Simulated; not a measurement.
# Random start for liquid CaI2 at 1170 K (129 atoms) in motion, part 2 of 2

Aim: follow random start for liquid CaI2 at 1170 K (129 atoms) for a short time with forces from DFT, then look at structure and electrons in the last frame.

Kohn-Sham DFT, PBE+D3(BJ), PAW (set soft_2, large core), plane waves.

The cell: 43 Ca and 86 I. Sampling is at Γ alone, for a cell whose shortest periodic width is 18 Å. The levels lack spin–orbit coupling.

So far. Step 3 (Melting at 1760 K): Over the second half of 630 fs the temperature averages 1836 K with swings of 154 K r.m.s. From first frame to last Ca has the largest mean square displacement, 4.6 Å² at the end; the farthest move is 3.63 Å. By the end of the lags followed (0.32 ps), the least mobile element has a mean square displacement of 1.0 Å², too little over such short lags to show that the memory of the start is lost. The run spans 0.63 ps, too short for its means to be equilibrium values.

## Step 4: Brought to 1170 K

A Langevin thermostat brings the cell to the temperature of interest.

Contents of input.yaml:

```yaml
crystal:
  lattice:
    - [18.426, 0.0, 0.0]
    - [0.0, 18.426, 0.0]
    - [0.0, 0.0, 18.426]
  atoms:
    - { symbol: Ca, position: [0.88995, 0.92498, 0.35776] }
    - { symbol: Ca, position: [0.55107, 0.84887, 0.24137] }
    - { symbol: Ca, position: [0.82293, 0.24937, 0.95367] }
    - { symbol: Ca, position: [0.52369, 0.13259, 0.05969] }
    - { symbol: Ca, position: [0.22199, 0.13099, 0.83863] }
    - { symbol: Ca, position: [0.6483, 0.76431, 0.91052] }
    - { symbol: Ca, position: [0.58763, 0.20628, 0.76751] }
    - { symbol: Ca, position: [0.95328, 0.97953, 0.68403] }
    - { symbol: Ca, position: [0.25892, 0.22049, 0.56314] }
    - { symbol: Ca, position: [0.58577, 0.29213, 0.42162] }
    - { symbol: Ca, position: [0.75887, 0.46055, 0.83289] }
    - { symbol: Ca, position: [0.3888, 0.37332, 0.69533] }
    - { symbol: Ca, position: [0.89345, 0.36827, 0.36373] }
    - { symbol: Ca, position: [0.15013, 0.4096, 0.70998] }
    - { symbol: Ca, position: [0.33477, 0.78954, 0.61802] }
    - { symbol: Ca, position: [0.80984, 0.7005, 0.33522] }
    - { symbol: Ca, position: [0.81539, 0.96599, 0.89812] }
    - { symbol: Ca, position: [0.5161, 0.62384, 0.35778] }
    - { symbol: Ca, position: [0.09775, 0.54997, 0.89946] }
    - { symbol: Ca, position: [0.01743, 0.44303, 0.15851] }
    - { symbol: Ca, position: [0.93956, 0.49704, 0.68375] }
    - { symbol: Ca, position: [0.30729, 0.9033, 0.13196] }
    - { symbol: Ca, position: [0.89649, 0.16481, 0.15817] }
    - { symbol: Ca, position: [0.16946, 0.71776, 0.02715] }
    - { symbol: Ca, position: [0.55246, 0.79991, 0.47555] }
    - { symbol: Ca, position: [0.0626, 0.54959, 0.37641] }
    - { symbol: Ca, position: [0.08892, 0.73413, 0.26475] }
    - { symbol: Ca, position: [0.62795, 0.10257, 0.40642] }
    - { symbol: Ca, position: [0.10784, 0.70626, 0.53632] }
    - { symbol: Ca, position: [0.62093, 0.4152, 0.98719] }
    - { symbol: Ca, position: [0.7961, 0.43884, 0.08757] }
    - { symbol: Ca, position: [0.42475, 0.2793, 0.25542] }
    [... 91 atom lines left out ...]
    - { symbol: I, position: [0.71282, 0.85963, 0.53521] }
    - { symbol: I, position: [0.37891, 0.86162, 0.47614] }
    - { symbol: I, position: [0.93283, 0.71119, 0.69697] }
    - { symbol: I, position: [0.78568, 0.98013, 0.0633] }
    - { symbol: I, position: [0.54779, 0.71197, 0.79155] }
    - { symbol: I, position: [0.31594, 0.94438, 0.72564] }
kpoints:
  mp_grid: { grid: [1, 1, 1] }
hamiltonian:
  xc: pbe
  pseudopotentials: { kind: paw, core: large }
  dispersion: d3bj
scf:
  occupations: { method: fermi_dirac, width: 0.101 }
output:
  forces: true
md:
  timestep: 3
  n_steps: 170
  ensemble: nvt_langevin
  temperature: 1170
  initial_velocities: maxwell_boltzmann
  seed: 8257
```

Launch:

```sh
dft run input.yaml --threads 32 --pin off --max-ram 143360MiB --backend cuda --events-out ev --progress --plain --runs-dir out
```

Numbers of over 12 decimals in the logs are rounded to 6 here.

The log of the run:

```text
[...]
Crystal: 129 atoms, lattice volume = 6255.949 Å³
Basis set: ecut = 420 eV, 122321 PW (Γ), exchange–correlation on 250×250×250 points (8 copies of the dense FFT grid, shifted against one another)
Bands: 646, of which v1, the nominal top of the filled ones, is band 516 counted from 1 (515 counted from 0)
Symmetry: 1 space group operations
k-points: 1
[...]
SCF iter   1: F=—  HF=-522843.190146 eV  |F-HF|=—  |Δ(HF+E_count)|=         —  Δρ=7.16e-2  dr2=1.68e3  ethr=3.10e-3  ⟨swp⟩=14.0  Hψ=4675  notcnv=0
[...]
SCF iter   2: F=—  HF=-522776.293010 eV  |F-HF|=—  |Δ(HF+E_count)|=    6.69e1  Δρ=3.41e-2  dr2=1.48e2  ethr=3.10e-3  ⟨swp⟩=15.0  Hψ=4223  notcnv=0  defer=13
[...]
SCF iter  22: F=-522733.466734 eV  HF=-522733.466734 eV  |F-HF|=4.66e-8  |Δ(HF+E_count)|=   8.80e-8  Δρ=5.40e-7  dr2=7.73e-8  ethr=9.69e-12  ⟨swp⟩=3.0  Hψ=2326  notcnv=0
SCF 1 converged in 22 iterations: F = -522733.466734 eV  dr2 = 7.73e-8
[...]
md step     0: t =     0.00 fs  T =  1160.9 K  F+E_penalty+E_count = -522733.46673430 eV  E_kin = 19.357977 eV  (22 SCF iters)
[... from here on, the SCF cycles and remarks between the steps are left out ...]
md step     8: t =    24.00 fs  T =  1122.8 K  F+E_penalty+E_count = -522734.15344956 eV  E_kin = 18.722525 eV  (9 SCF iters)
md step    18: t =    54.00 fs  T =  1273.8 K  F+E_penalty+E_count = -522736.26218977 eV  E_kin = 21.239662 eV  (9 SCF iters)
md step    28: t =    84.00 fs  T =  1307.6 K  F+E_penalty+E_count = -522738.65583164 eV  E_kin = 21.803235 eV  (7 SCF iters)
md step    38: t =   114.00 fs  T =  1208.2 K  F+E_penalty+E_count = -522740.40918425 eV  E_kin = 20.145496 eV  (6 SCF iters)
md step    48: t =   144.00 fs  T =  1196.2 K  F+E_penalty+E_count = -522740.91671462 eV  E_kin = 19.945652 eV  (6 SCF iters)
md step    58: t =   174.00 fs  T =  1232.0 K  F+E_penalty+E_count = -522742.98458915 eV  E_kin = 20.542487 eV  (6 SCF iters)
md step    68: t =   204.00 fs  T =  1110.2 K  F+E_penalty+E_count = -522744.08601274 eV  E_kin = 18.512380 eV  (6 SCF iters)
md step    78: t =   234.00 fs  T =  1145.9 K  F+E_penalty+E_count = -522745.09162160 eV  E_kin = 19.107274 eV  (6 SCF iters)
md step    88: t =   264.00 fs  T =  1221.4 K  F+E_penalty+E_count = -522745.04234525 eV  E_kin = 20.365779 eV  (6 SCF iters)
md step    98: t =   294.00 fs  T =  1164.7 K  F+E_penalty+E_count = -522744.80352631 eV  E_kin = 19.421548 eV  (6 SCF iters)
md step   108: t =   324.00 fs  T =  1166.1 K  F+E_penalty+E_count = -522744.13818682 eV  E_kin = 19.444841 eV  (6 SCF iters)
md step   118: t =   354.00 fs  T =  1155.4 K  F+E_penalty+E_count = -522744.91194534 eV  E_kin = 19.265695 eV  (6 SCF iters)
md step   128: t =   384.00 fs  T =  1050.8 K  F+E_penalty+E_count = -522743.86251156 eV  E_kin = 17.521326 eV  (6 SCF iters)
md step   130: t =   390.00 fs  T =  1088.8 K  F+E_penalty+E_count = -522743.69989061 eV  E_kin = 18.154427 eV  (8 SCF iters)
md step   132: t =   396.00 fs  T =   978.9 K  F+E_penalty+E_count = -522743.58369234 eV  E_kin = 16.322084 eV  (6 SCF iters)
md step   134: t =   402.00 fs  T =  1015.6 K  F+E_penalty+E_count = -522743.62062784 eV  E_kin = 16.934613 eV  (6 SCF iters)
md step   136: t =   408.00 fs  T =  1031.1 K  F+E_penalty+E_count = -522743.96193949 eV  E_kin = 17.192417 eV  (6 SCF iters)
md step   138: t =   414.00 fs  T =  1103.8 K  F+E_penalty+E_count = -522744.49446334 eV  E_kin = 18.405700 eV  (6 SCF iters)
md step   140: t =   420.00 fs  T =  1112.1 K  F+E_penalty+E_count = -522745.13710648 eV  E_kin = 18.543644 eV  (8 SCF iters)
md step   142: t =   426.00 fs  T =  1138.4 K  F+E_penalty+E_count = -522745.66007549 eV  E_kin = 18.981640 eV  (6 SCF iters)
md step   144: t =   432.00 fs  T =  1136.0 K  F+E_penalty+E_count = -522746.01164836 eV  E_kin = 18.943037 eV  (6 SCF iters)
md step   146: t =   438.00 fs  T =  1175.6 K  F+E_penalty+E_count = -522746.31414207 eV  E_kin = 19.602044 eV  (6 SCF iters)
md step   148: t =   444.00 fs  T =  1177.5 K  F+E_penalty+E_count = -522746.50654515 eV  E_kin = 19.635104 eV  (6 SCF iters)
[...]
md step   158: t =   474.00 fs  T =  1155.1 K  F+E_penalty+E_count = -522745.70550932 eV  E_kin = 19.261127 eV  (6 SCF iters)
md step   160: t =   480.00 fs  T =  1134.7 K  F+E_penalty+E_count = -522745.61987405 eV  E_kin = 18.920988 eV  (8 SCF iters)
md step   162: t =   486.00 fs  T =  1097.5 K  F+E_penalty+E_count = -522745.66909843 eV  E_kin = 18.299572 eV  (6 SCF iters)
md step   164: t =   492.00 fs  T =  1127.2 K  F+E_penalty+E_count = -522745.79132571 eV  E_kin = 18.795062 eV  (6 SCF iters)
md step   166: t =   498.00 fs  T =  1162.7 K  F+E_penalty+E_count = -522746.08178520 eV  E_kin = 19.387978 eV  (6 SCF iters)
md step   168: t =   504.00 fs  T =  1230.1 K  F+E_penalty+E_count = -522746.33408039 eV  E_kin = 20.511548 eV  (6 SCF iters)
md step   169: t =   507.00 fs  T =  1271.0 K  F+E_penalty+E_count = -522746.39314090 eV  E_kin = 21.192625 eV  (6 SCF iters)
md step   170: t =   510.00 fs  T =  1296.7 K  F+E_penalty+E_count = -522746.41041233 eV  E_kin = 21.621154 eV  (7 SCF iters)
SCF converged after 7 iterations
Free energy (F): -522746.410412 eV
[...]
Internal energy: -522746.387280 eV  (E = F + TS)
E sigma→0 (E₀):  -522746.398846 eV
Entropy (-TS):   -0.023133 eV (-0.179 meV/atom)
Fermi energy:    3.655683 eV
[...]
--- Forces (eV/Å), atoms counted from 1 ---
[... 129 lines of forces left out ...]
  max |Σ_I F_I| component: 2.38e-4 eV/Å
--- MD trajectory: 170 steps, t = 0.0 → 510.0 fs ---
[...]
```

The job ended after 2.9 min (1 × NVIDIA GB200 with 32 threads of Arm Neoverse V2, shared host; peak memory 1.8 GiB; 11 min of CPU time).

That memory is the host's.

The trajectory, sampled:

```tsv
time (fs)	T (K)	potential (meV/atom)
0.0	1161	0.0
36.0	1351	-14.4
66.0	1248	-29.0
102.0	1328	-49.3
138.0	1205	-57.0
168.0	1200	-69.9
204.0	1110	-82.3
240.0	1215	-89.5
270.0	1177	-90.3
306.0	1175	-85.0
342.0	1147	-88.0
372.0	1071	-83.9
408.0	1031	-81.4
444.0	1178	-101.1
474.0	1155	-94.9
510.0	1297	-100.3
```

Mean square displacement from the first frame to the last: Ca 1.2 Å², I 0.93 Å².

The mean square displacement by time lag:

```tsv
time lag (fs)	Ca (Å²)	I (Å²)
3	6.3e-4	2.1e-4
12	0.00971	0.00324
24	0.0364	0.0124
33	0.0651	0.0227
45	0.111	0.0402
54	0.148	0.0558
66	0.200	0.0792
75	0.237	0.0983
87	0.285	0.125
96	0.319	0.146
108	0.359	0.175
117	0.387	0.197
129	0.421	0.227
138	0.445	0.249
150	0.474	0.278
159	0.495	0.300
171	0.523	0.329
180	0.543	0.350
192	0.571	0.377
201	0.593	0.398
213	0.624	0.425
222	0.648	0.444
234	0.683	0.470
243	0.709	0.489
255	0.745	0.513
```

Over the second half of 510 fs the temperature averages 1140 K with swings of 64 K r.m.s. From first frame to last Ca has the largest mean square displacement, 1.2 Å² at the end; the farthest move is 1.81 Å. The run spans 0.51 ps, too short for its means to be equilibrium values.

## Step 5: Results

```json
{
 "wall time of the 3 DFT runs": "7.6 min"
}
```

In words: Melting at 1760 K: by the end of the lags followed (0.32 ps), the least mobile element has a mean square displacement of 1.0 Å², too little over such short lags to show that the memory of the start is lost.

[Logs are printed without paths, hosts, clocks, repeated set-up lines and the standing remarks that a program may print on its own settings, such as how far it seeks lower states.]

[Hosts, paths, dates, database ids (printed as entryN), source tags and the programs' standing remarks are cut or masked in the printed files.]
